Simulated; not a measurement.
# Quasiparticle gap of SnGe (honeycomb monolayer)

How far does one-shot GW move the PBEsol gap of SnGe (honeycomb monolayer)?

Calculated with an electronic-structure code; PBEsol, then G0W0 on it, plane waves, PAW.

This is a report of a sequence of runs, with most program output left out.

In doubt: masses and optical values from hybrid runs of this build are listed as unsure (in some of the runs), which bears on the screening that GW takes from such a start.

## (1) The starting structure

The cell holds 2 atoms: 1 Sn and 1 Ge. Its edges and angles: a = 4.302 Å, b = 4.302 Å, c = 24.700 Å, α = 90.0°, β = 90.0°, γ = 120.0°. Vacuum lies along c.

The structure was relaxed with PBEsol. The runs that relaxed it are not among those shown. The Coulomb interaction is cut off across the vacuum.

The logs state that the PAW files were generated under PBE.

## (2) Bands along the symmetry lines

Levels along a band path and on the mesh show where this functional puts the band edges.

This step: DFT, PBEsol, plane waves, PAW; PAW set soft_1.

Contents of input.yaml:

```yaml
crystal:
  lattice:
    - [4.3015682182, 0.0, 0.0]
    - [-2.1507841091, 3.725267353, 0.0]
    - [0.0, 0.0, 24.7]
  atoms:
    - { symbol: Sn, position: [0.3333333333, 0.6666666667, 0.484847451] }
    - { symbol: Ge, position: [0.6666666667, 0.3333333333, 0.515152549] }
  periodic: [true, true, false]
kpoints:
  mp_grid: { grid: [6, 6, 1] }
  band_path:
    path:
      - [0, 0, 0]
      - [0.5, 0, 0]
      - [0.3333333333333, 0.3333333333333, 0]
      - [0, 0, 0]
    npoints: 10
hamiltonian:
  xc: pbesol
  pseudopotentials: { kind: paw, paw: { folder: soft_1 }, xc_functional: pbe }
scf:
  occupations: { method: fermi_dirac, width: 0.02 }
  n_extra_bands: 4
output:
  eigenvalues: true
  write_density: true
  write_potential: true
  elf: true
  volumetric_format: npy
```

The run is started by

```bash
> dft run input.yaml --threads 8 --pin off --max-ram 17510MiB --backend cpu --events-out ev --progress --plain --runs-dir out
```

Wall time 2.4 s (8 threads of Arm Neoverse V2, shared host); peak memory 0.64 GiB; 15 s of CPU time.

Numbers from this step:

* filled bands: 14
* gap: 0.1982 eV
* valence top at: K
* conduction bottom at: K
* least direct gap: 0.1982 eV
* cell height: 24.7 Å
* thickness between outer atoms: 0.7485 Å
* ionisation potential (top face): 4.649 eV
* electron affinity (top face): 4.451 eV

Over mesh and path the gap is 0.198 eV, direct, at k = (0.333, 0.333, 0.000). The program's warnings for this run: xc potential rough in thin density.

The electronic bands at the labelled points (eV, zero at the top of the highest nominally filled band):

```
  point  band 11  band 12  band 13  band 14  band 15  band 16  band 17  band 18
      Γ   -10.31    -3.21    -0.21    -0.21     0.48     2.34     3.76     3.76
halfway    -9.71    -4.47    -1.78    -1.07     1.71     2.30     4.30     4.96
      M    -8.53    -6.63    -1.65    -0.99     0.75     1.67     5.13     6.05
halfway    -8.33    -6.74    -2.64    -0.57     0.64     3.18     4.70     5.75
      K    -7.95    -7.07    -3.22     0.00     0.20     4.14     5.62     5.68
halfway    -9.51    -4.84    -1.74    -1.60     1.97     3.14     3.72     4.93
      Γ   -10.31    -3.21    -0.21    -0.21     0.48     2.34     3.76     3.76
```

ELF in the ca plane at fractional y = 0.333, with atoms of Ge within 0.2 Å of it. It is the smooth field of the valence electrons, not physical close to the nuclei.

Values, 6 rows by 16 columns, each cell a mean:
```
0.00 0.00 0.00 0.00 0.00 0.05 0.27 0.50 0.54 0.60 0.30 0.03 0.00 0.00 0.00 0.00
0.00 0.00 0.00 0.00 0.00 0.05 0.21 0.36 0.29 0.57 0.48 0.07 0.00 0.00 0.00 0.00
0.00 0.00 0.00 0.00 0.00 0.05 0.22 0.40 0.32 0.59 0.46 0.06 0.00 0.00 0.00 0.00
0.00 0.00 0.00 0.00 0.00 0.06 0.30 0.51 0.57 0.54 0.22 0.02 0.00 0.00 0.00 0.00
0.00 0.00 0.00 0.00 0.01 0.09 0.38 0.42 0.36 0.19 0.04 0.00 0.00 0.00 0.00 0.00
0.00 0.00 0.00 0.00 0.00 0.08 0.37 0.45 0.42 0.26 0.06 0.00 0.00 0.00 0.00 0.00
```
Columns run along c (16.0 Å, from fractional 0.18 to 0.82 of the cell), rows up along a (4.3 Å). Atoms in or near the plane, at fractional coordinates: Ge at (0.52, 0.67).

Electrostatic potential energy in the ca plane at fractional y = 0.333, with atoms of Ge within 0.2 Å of it. With pseudopotentials it is smooth inside the atoms' cores, unlike the true potential.

Values in eV, 6 rows by 16 columns, each cell a mean:
```
  0   0   0   0   0   0  -1  -5 -13  -5   0   0   0   0   0   0
  0   0   0   0   0   0   0 -11 -22 -13  -1   0   0   0   0   0
  0   0   0   0   0   0   0  -9 -22 -12  -1   0   0   0   0   0
  0   0   0   0   0   0  -1  -4  -8  -3   0   0   0   0   0   0
  0   0   0   0   0   0  -2  -6  -5  -1   0   0   0   0   0   0
  0   0   0   0   0   0  -1  -5  -4  -1   0   0   0   0   0   0
```
Columns run along c (16.0 Å, from fractional 0.18 to 0.82 of the cell; values clipped at the 3rd and 97th percentile), rows up along a (4.3 Å). Atoms in or near the plane, at fractional coordinates: Ge at (0.52, 0.67).

## (3) G0W0 on the 6×6×1 mesh

G0W0 replaces the xc potential by a self-energy built once from the orbitals of the start. Levels are corrected in the window of bands that the input names, at points of the mesh.

This step: G0W0 on PBEsol, plane waves, PAW; PAW set soft_1.

input.yaml, the sections that differ from step 2:

```yaml
kpoints:
  mp_grid: { grid: [6, 6, 1] }
scf:
  occupations: { method: fixed }
  convergence: { dr2_threshold: 1.0e-10 }
gw:
  n_empty_bands: 767
  ecut_chi: 90.0
  qp_bands: [v2, c2]
  qp_kpoints: band_edges
  screening: { model: contour_deformation }
# crystal, hamiltonian: as in step 2
# output: removed
```

The job ended after 6.4 min (8 threads; peak memory 14 GiB; 50 min of CPU time).

Numbers from this step:

```yaml
bands_summed: 781
plane_waves_in_the_screening_matrix: 777
q_points_in_the_mesh: 36
g0w0_gap_over_the_corrected_points: 0.2376 eV
k_of_the_valence_top: 0.3333, 0.3333, 0
k_of_the_conduction_bottom: 0.3333, 0.3333, 0
starting_gap_on_the_mesh: 0.1975 eV
z_at_the_valence_top: 0.5612
z_at_the_conduction_bottom: 0.5675
least_direct_g0w0_gap_over_the_corrected_points: 0.2376 eV
```

Over 6 of 7 irreducible mesh points the G0W0 gap is 0.238 eV, direct, at k = (0.333, 0.333, 0.000). The PBEsol gap of this run on the mesh is 0.198 eV. The two states that bound the G0W0 gap lie that far apart at the start, so the correction of the gap is 0.238 − 0.198 = +0.040 eV. The start of this run differs from the step before in occupations. The program marks 24 of the 24 corrected levels as in doubt (Z under floor), among them the valence top and conduction bottom.

Labels follow the order of the start: v1 is the top filled band, c1 the lowest empty one; levels that stay degenerate share a row, the window can cut a multiplet, doubted levels are not marked in this list, bands outside the window were not corrected, and the list may be a part of the corrected levels. Levels before and after the correction, in eV, zero at the valence-band top of each column:

```
           conduction bottom  valence top
Kohn-Sham               0.20         0.00
     G0W0               0.24         0.00
```

|  | level | occupation | energy (eV) |
| --- | --- | --- | --- |
| Kohn-Sham | (0.333 0.333 0) v2 | 2 | -3.221 |
| Kohn-Sham | (0.333 0.333 0) v1 | 2 | 0.000 |
| Kohn-Sham | (0.333 0.333 0) c1 | 0 | 0.198 |
| Kohn-Sham | (0.333 0.333 0) c2 | 0 | 4.141 |
| G0W0 | (0.333 0.333 0) v2 | 2 | -3.188 |
| G0W0 | (0.333 0.333 0) v1 | 2 | 0.000 |
| G0W0 | (0.333 0.333 0) c1 | 0 | 0.238 |
| G0W0 | (0.333 0.333 0) c2 | 0 | 4.142 |

The parts of the quasiparticle energy for the two states that bound the G0W0 gap, in eV on the run's own scale (QP = start + Σx + Σc − Vxc, with Σc at the quasiparticle energy):

| edge | k | band | start | Σx | Σc | Vxc | Z | QP |
| --- | --- | --- | --- | --- | --- | --- | --- | --- |
| valence top | (0.333, 0.333, 0.000) | 14 | −4.501 | −11.092 | −0.047 | −11.015 | 0.561 | −4.625 |
| conduction bottom | (0.333, 0.333, 0.000) | 15 | −4.303 | −8.345 | −2.486 | −10.747 | 0.568 | −4.388 |

## (4) Spin-orbit coupling

This run has two-component orbitals with spin-orbit coupling.

This step: DFT, PBEsol with spin-orbit coupling, plane waves, PAW; PAW set soft_1.

Contents of input.yaml:

```yaml
crystal:
  lattice:
    - [4.3015682182, 0.0, 0.0]
    - [-2.1507841091, 3.725267353, 0.0]
    - [0.0, 0.0, 24.7]
  atoms:
    - { symbol: Sn, position: [0.3333333333, 0.6666666667, 0.484847451] }
    - { symbol: Ge, position: [0.6666666667, 0.3333333333, 0.515152549] }
  periodic: [true, true, false]
kpoints:
  mp_grid: { grid: [6, 6, 1] }
  band_path:
    path:
      - [0, 0, 0]
      - [0.5, 0, 0]
      - [0.3333333333333, 0.3333333333333, 0]
      - [0, 0, 0]
    npoints: 10
hamiltonian:
  xc: pbesol
  pseudopotentials: { kind: paw_fr, paw: { folder: soft_1 }, xc_functional: pbe }
scf:
  occupations: { method: fermi_dirac, width: 0.02 }
  n_extra_bands: 8
magnetization:
  noncollinear: true
  spin_orbit: true
output:
  eigenvalues: true
  write_density: true
  write_potential: true
  elf: true
  volumetric_format: npy
```

Wall time 12 s (8 threads); peak memory 1.7 GiB; 88 s of CPU time.

This step gave:

| Property | Result |
| --- | --- |
| filled bands | 28 |
| gap | 0.1656 eV |
| valence top at | K |
| conduction bottom at | K |
| least direct gap | 0.1656 eV |
| cell height | 24.7 Å |
| thickness between outer atoms | 0.7485 Å |
| ionisation potential (top face) | 4.620 eV |
| electron affinity (top face) | 4.455 eV |

Over mesh and path the gap is 0.166 eV, direct, at k = (0.333, 0.333, 0.000). PBEsol+SOC against PBEsol: 0.166 − 0.198 = −0.032 eV, with the same mesh, set of files (read in its fully relativistic form for the spin-orbit run) and cutoff, and both edges at the same k points. The program's warnings for this run: xc potential rough in thin density.

## (5) Side by side

Each gap is the least one over the points named; times are wall times on shared hosts, not benchmarks. A G0W0 time includes the run's own self-consistent start. Rows marked * are further runs, not shown as steps, whose inputs differ from the G0W0 step on the same start in the columns given; solver thresholds can differ too. Rows marked ? have an edge level that the program doubts.

```
        level   mesh       files, cutoff  bands summed, screening                          points  gap (eV)            valence top      conduction bottom  least direct gap (eV)     time
       PBEsol  6×6×1  soft_1 PAW, 420 eV                        -                   mesh and path     0.198  (0.333, 0.333, 0.000)  (0.333, 0.333, 0.000)                  0.198    2.4 s
   PBEsol+SOC  6×6×1  soft_1 PAW, 420 eV                        -                   mesh and path     0.166  (0.333, 0.333, 0.000)  (0.333, 0.333, 0.000)                  0.166     12 s
G0W0@PBEsol*?  6×6×1  soft_1 PAW, 420 eV               140, 27 eV  6 of 7 irreducible mesh points     0.220  (0.333, 0.333, 0.000)  (0.333, 0.333, 0.000)                  0.220     15 s
G0W0@PBEsol*?  6×6×1  soft_1 PAW, 420 eV               370, 54 eV  6 of 7 irreducible mesh points     0.238  (0.333, 0.333, 0.000)  (0.333, 0.333, 0.000)                  0.238     79 s
 G0W0@PBEsol?  6×6×1  soft_1 PAW, 420 eV               781, 90 eV  6 of 7 irreducible mesh points     0.238  (0.333, 0.333, 0.000)  (0.333, 0.333, 0.000)                  0.238  6.4 min
 G0W0@PBEsol*  3×3×1  soft_1 PAW, 420 eV               370, 54 eV   all 3 irreducible mesh points    −0.013  (0.333, 0.333, 0.000)  (0.333, 0.333, 0.000)                 −0.013     22 s
```

## (6) Results

```yaml
pbesol_gap_over_mesh_and_path: 0.198 eV, direct, at k = (0.333, 0.333, 0.000)
g0w0_pbesol_gap_over_6_of_7_irreducible_mesh_points: 0.238 eV, direct, at k = (0.333, 0.333, 0.000)
pbesol_soc_gap_over_mesh_and_path: 0.166 eV
gw_settings: 6×6×1 mesh, 767 empty bands, screening to 90 eV, PAW set soft_1 files
known_limits: finite bands, screening cutoff and k mesh; no spin-orbit coupling in G0W0; screening cutoff under 40 eV in some runs
```

**Reading.** Over 6 of 7 irreducible mesh points the G0W0 gap is 0.238 eV, direct, at k = (0.333, 0.333, 0.000). The PBEsol gap of this run on the mesh is 0.198 eV. The two states that bound the G0W0 gap lie that far apart at the start, so the correction of the gap is 0.238 − 0.198 = +0.040 eV. The valence state moves by −4.625 − (−4.501) = −0.124 eV and the conduction state by −4.388 − (−4.303) = −0.085 eV, on the run's own scale; how far single levels stand from their limit in bands is not shown. Both edges that PBEsol shows over mesh and path lie at k points where levels were corrected. Levels at other points were not corrected, so a lower G0W0 gap elsewhere in the zone is not ruled out. From 140 bands and 27 eV to 781 bands and 90 eV the gap moves by 0.238 − 0.220 = +0.018 eV (rung by rung 0.220, 0.238, 0.238 eV); bands and screening cutoff rise together, so their parts are not told apart. An edge row is in doubt in the runs with 140, 370 and 781 bands, so no limit is drawn and it is not known. With the 3×3×1 mesh in place of the 6×6×1 mesh and all else as in the G0W0@PBEsol row with 370 bands, the gap differs by −0.013 − 0.238 = −0.251 eV, and that of the start by 0.054 − 0.198 = −0.144 eV. The program doubts an edge level of G0W0@PBEsol with 370 bands (6×6×1, soft_1 PAW). G0W0 on other starts in this series, not shown as steps and not all at these settings: 0.336 eV on HSE06 (6×6×1, soft_1 PAW, 370 bands, 54 eV). The program doubts an edge level of G0W0@HSE06 with 370 bands (6×6×1, soft_1 PAW). PBEsol+SOC against PBEsol: 0.166 − 0.198 = −0.032 eV, with the same mesh, set of files (read in its fully relativistic form for the spin-orbit run) and cutoff, and both edges at the same k points. What spin-orbit coupling does to the G0W0 levels was not computed, so no sum with the G0W0 gap is formed. For the G0W0 step: the program marks 24 of the 24 corrected levels as in doubt (Z under floor), among them the valence top and conduction bottom. The G0W0 runs are scalar-relativistic. G0W0 is shown with one set of atomic data (soft_1 PAW), so the error from the files is not known here. A screening cutoff under 40 eV is crude: G0W0@PBEsol with 140 bands at 27 eV. Failed or unusable runs on PBEsol in this series, left out of the table: G0W0@PBEsol (6×6×1 mesh, soft_1 PAW files, 420 eV, 1409 empty bands) reached its time limit after 25 min.

[Paths, hosts, dates, memory and timing lines, banners, echoed tables and standing remarks are left out of the program output.]

[Logs are printed without paths, hosts, clocks, repeated set-up lines and the standing remarks that a program may print on its own settings, such as how far it seeks lower states.]

[Runs of the session that timed out or met a known fault of the program may be left out.]

[Cells called generated may have been cut or substituted from an entry of the Crystallography Open Database or the Materials Project.]

[Hosts, paths, dates, database ids (printed as entryN), source tags and the programs' standing remarks are cut or masked in the printed files.]
